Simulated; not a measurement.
## Debugging a many-body input for NaScSe2 (I-III-VI2 or I-V-VI2 ordering, started on the rocksalt lattice) (P4/nmm)

Aim: the G0W0 gap of NaScSe2 (I-III-VI2 or I-V-VI2 ordering, started on the rocksalt lattice) (P4/nmm). The first input has a fault.

Calculated with an electronic-structure code; G0W0 on PBE, plane waves, PAW.

The structure was built from a prototype and need not be the compound's stable phase.

## 1. The starting structure

The structure is tetragonal, space group P4/nmm (No. 129). Conventional cell: a = 4.013 Å, b = 4.013 Å, c = 11.700 Å, α = 90.00°, β = 90.00°, γ = 90.00°. Nearest to Na lie 6 Se at 2.87 to 3.30 Å. Se has 1 Sc at 2.46 Å and 5 Na at 2.87 to 3.08 Å nearest. Nearest to Se lie 5 Sc at 2.86 Å and 1 Na at 3.30 Å. Nearest to Sc lie 6 Se at 2.46 to 2.86 Å. It derives from Na1Sc1Se2. Farther neighbours and most contacts between anions are not listed.

The structure was relaxed with PBE. The runs that relaxed it are not among those shown. The default PAW set here is soft_2. Its files were made with PBE.

## 2. First try

input.yaml

```yaml
crystal:
  lattice:
    - [4.0127046193, 0.0, 0.0]
    - [0.0, 4.0127046193, 0.0]
    - [0.0, 0.0, 11.6996061728]
  atoms:
    - { symbol: Na, position: [0.5, 0.0, 0.8880275922] }
    - { symbol: Se, position: [0.5, 0.0, 0.1513099222] }
    - { symbol: Na, position: [0.0, 0.5, 0.1119724078] }
    - { symbol: Se, position: [0.0, 0.5, 0.3944215244] }
    - { symbol: Sc, position: [0.5, 0.0, 0.3611485086] }
    - { symbol: Se, position: [0.5, 0.0, 0.6055784756] }
    - { symbol: Sc, position: [0.0, 0.5, 0.6388514914] }
    - { symbol: Se, position: [0.0, 0.5, 0.8486900778] }
kpoints:
  mp_grid: { grid: [4, 4, 2] }
hamiltonian:
  xc: pbe
scf:
  occupations: { method: fixed }
gw:
  n_empty_bands: 198
  ecut_chi: 3000
  qp_bands: [v2, c2]
  qp_kpoints: band_edges
  screening: { model: contour_deformation }
  ecutfock_ratio: 1
```

The run is started by

```bash
> dft run input.yaml --threads 4 --pin off --max-ram 17510MiB --backend cpu --events-out ev --progress --plain --runs-dir out
```

Numbers of over 12 decimals in the logs are rounded to 6 here.

What it wrote:

```text
Error: inconsistent input (gw.ecut_chi, gw.ecutfock_ratio, basis.ecutwfc): ecut_chi = 3000.000 eV exceeds the pair-density box cutoff, ecutfock_ratio times the 420.000 eV up to which the run holds plane waves, 420.000 eV; raise gw.ecutfock_ratio or lower gw.ecut_chi
```

It took 0.06 s on 4 threads of Arm Neoverse V1, shared host; peak memory 0.079 GiB.

**Diagnosis.**

The input was rejected at the start.

The program's message: “Error: inconsistent input (gw.ecut_chi, gw.ecutfock_ratio, basis.ecutwfc): ecut_chi = 3000.000 eV exceeds the pair-density box cutoff, ecutfock_ratio times the 420.000 eV up to which the run holds pla …”

The fault: screening cutoff above the basis. The screening basis can't pass the cutoff that the input grants to pair densities.

## 3. A better input

Now the one-shot GW correction: screening in the RPA, then the self-energy of the levels asked for.

input.yaml, as its differences from that of step 2:

```diff
@@ -21,4 +21,4 @@
 gw:
-  n_empty_bands: 198
-  ecut_chi: 3000
+  n_empty_bands: 142
+  ecut_chi: 48
   qp_bands: [v2, c2]
@@ -26,2 +26 @@
   screening: { model: contour_deformation }
-  ecutfock_ratio: 1
```

What it wrote:

```text
[...]
Crystal: 8 atoms, lattice volume = 188.385 Å³
Basis set: ecut = 420 eV, 3687 PW (Γ)
Bands: 63, of which v1, the nominal top of the filled ones, is band 52 counted from 1 (51 counted from 0)
Symmetry: 16 space group operations
[...]
k-points: 12 of 32
[...]
SCF iter   1: F=—  HF=-29132.133500 eV  |F-HF|=—  |Δ(HF+E_count)|=         —  Δρ=2.62e-3  dr2=3.44e-2  ethr=1.77e-3  ⟨swp⟩=4.3  Hψ=2411  notcnv=0  defer=77
[...]
SCF iter   7: F=-29132.128579 eV  HF=-29132.128579 eV  |F-HF|=2.63e-8  |Δ(HF+E_count)|=   4.38e-7  Δρ=5.69e-6  dr2=7.73e-8  ethr=9.62e-11  ⟨swp⟩=9.2  Hψ=2915  notcnv=0
SCF 1 converged in 7 iterations: F = -29132.128579 eV  dr2 = 7.73e-8
[...]
NSCF: frozen V_eff on 12 k-points
G₀W₀ screening: q 1/12
[... further progress lines ...]
SCF converged after 7 iterations
Free energy (F): -29132.128579 eV
[...]
1    52      6.6393   -16.7357     1.9770   -14.5708  0.6952     6.4429     6.4514  root
     1    53      6.9975    -7.8856    -5.0118   -13.9066  0.6986     7.9545     8.0068  root
     1    54      7.4618    -8.3151    -5.5225   -14.9765  0.6843     8.5608     8.6007  root
[...]
7    51      6.0414   -16.7847     2.5497   -13.9362  0.6917     5.7127     5.7426  root ?
[...]
9    51      5.9604   -16.9500     2.4942   -14.1659  0.6947     5.6440     5.6705  root ?
     9    52      5.9604   -16.9500     2.4942   -14.1659  0.6947     5.6440     5.6705  root ?
     9    53      8.6333    -9.8652    -5.2934   -16.3946  0.6720     9.8372     9.8693  root
     9    54      8.6333    -9.8652    -5.2934   -16.3946  0.6720     9.8372     9.8693  root
    10    51      5.7163   -17.6067     2.6267   -14.6787  0.7006     5.3844     5.4150  root ?
    10    52      5.7163   -17.6067     2.6267   -14.6787  0.7006     5.3844     5.4150  root ?
    10    53      8.4436    -9.1503    -4.7442   -14.9799  0.6868     9.4831     9.5290  root
    10    54      8.4436    -9.1503    -4.7442   -14.9799  0.6868     9.4831     9.5290  root
[key lines of the parts left out:]
Fermi energy:    6.786617 eV
```

It took 60 s on 4 threads; peak memory 0.91 GiB.

This step gave:

| Item | Value |
| --- | --- |
| bands summed | 194 |
| RPA ε∞ on this mesh (eigenvalues) | 6.432, 9.921, 9.921 |
| plane waves in the screening matrix | 153 |
| q-points in the mesh | 32 |
| G0W0 gap on the mesh | 1.380 eV |
| k of the valence top | 0, 0, 0 |
| k of the conduction bottom | 0, 0, 0 |
| starting gap on the mesh | 0.2104 eV |
| Z at the valence top | 0.6994 |
| Z at the conduction bottom | 0.6986 |
| least direct G0W0 gap on the computed points | 1.380 eV |

The gap on the mesh goes from 0.21 eV to 1.38 eV, a correction of +1.17 eV. Between the two edge states, bare exchange in place of the xc potential would open the gap by 8.12 eV, and correlation takes back 6.95 eV.

## 4. Outcome

* first try: refused after 0.06 s
* better run: G0W0 gap on the mesh 1.38 eV (4×4×2 mesh, 142 empty bands, screening to 48 eV)

The second run differs in: empty bands, screening cutoff (eV) and ecutfock ratio. Bands and cutoff are finite, so the gap is not at the basis limit. The miss can reach some tenths of an eV and take either sign; the mesh is an error of its own. The 4×4×2 mesh is coarse for this cell (its supercell is 16 Å along the shortest edge). The RPA ε∞ on it, from the PBE start, is 6.43 and 9.92; such meshes misread the long-range screening, most where the gap is narrow. The many-body steps are scalar-relativistic: spin-orbit coupling is not in them.

[Paths, hosts, dates, memory and timing lines, banners, echoed tables and standing remarks are left out of the program output.]

[Logs are printed without paths, hosts, clocks, repeated set-up lines and the standing remarks that a program may print on its own settings, such as how far it seeks lower states.]

[Runs of the session that timed out or met a known fault of the program may be left out.]

[Cells called generated may have been cut or substituted from an entry of the Crystallography Open Database or the Materials Project.]

[Hosts, paths, dates, database ids (printed as entryN), source tags and the programs' standing remarks are cut or masked in the printed files.]
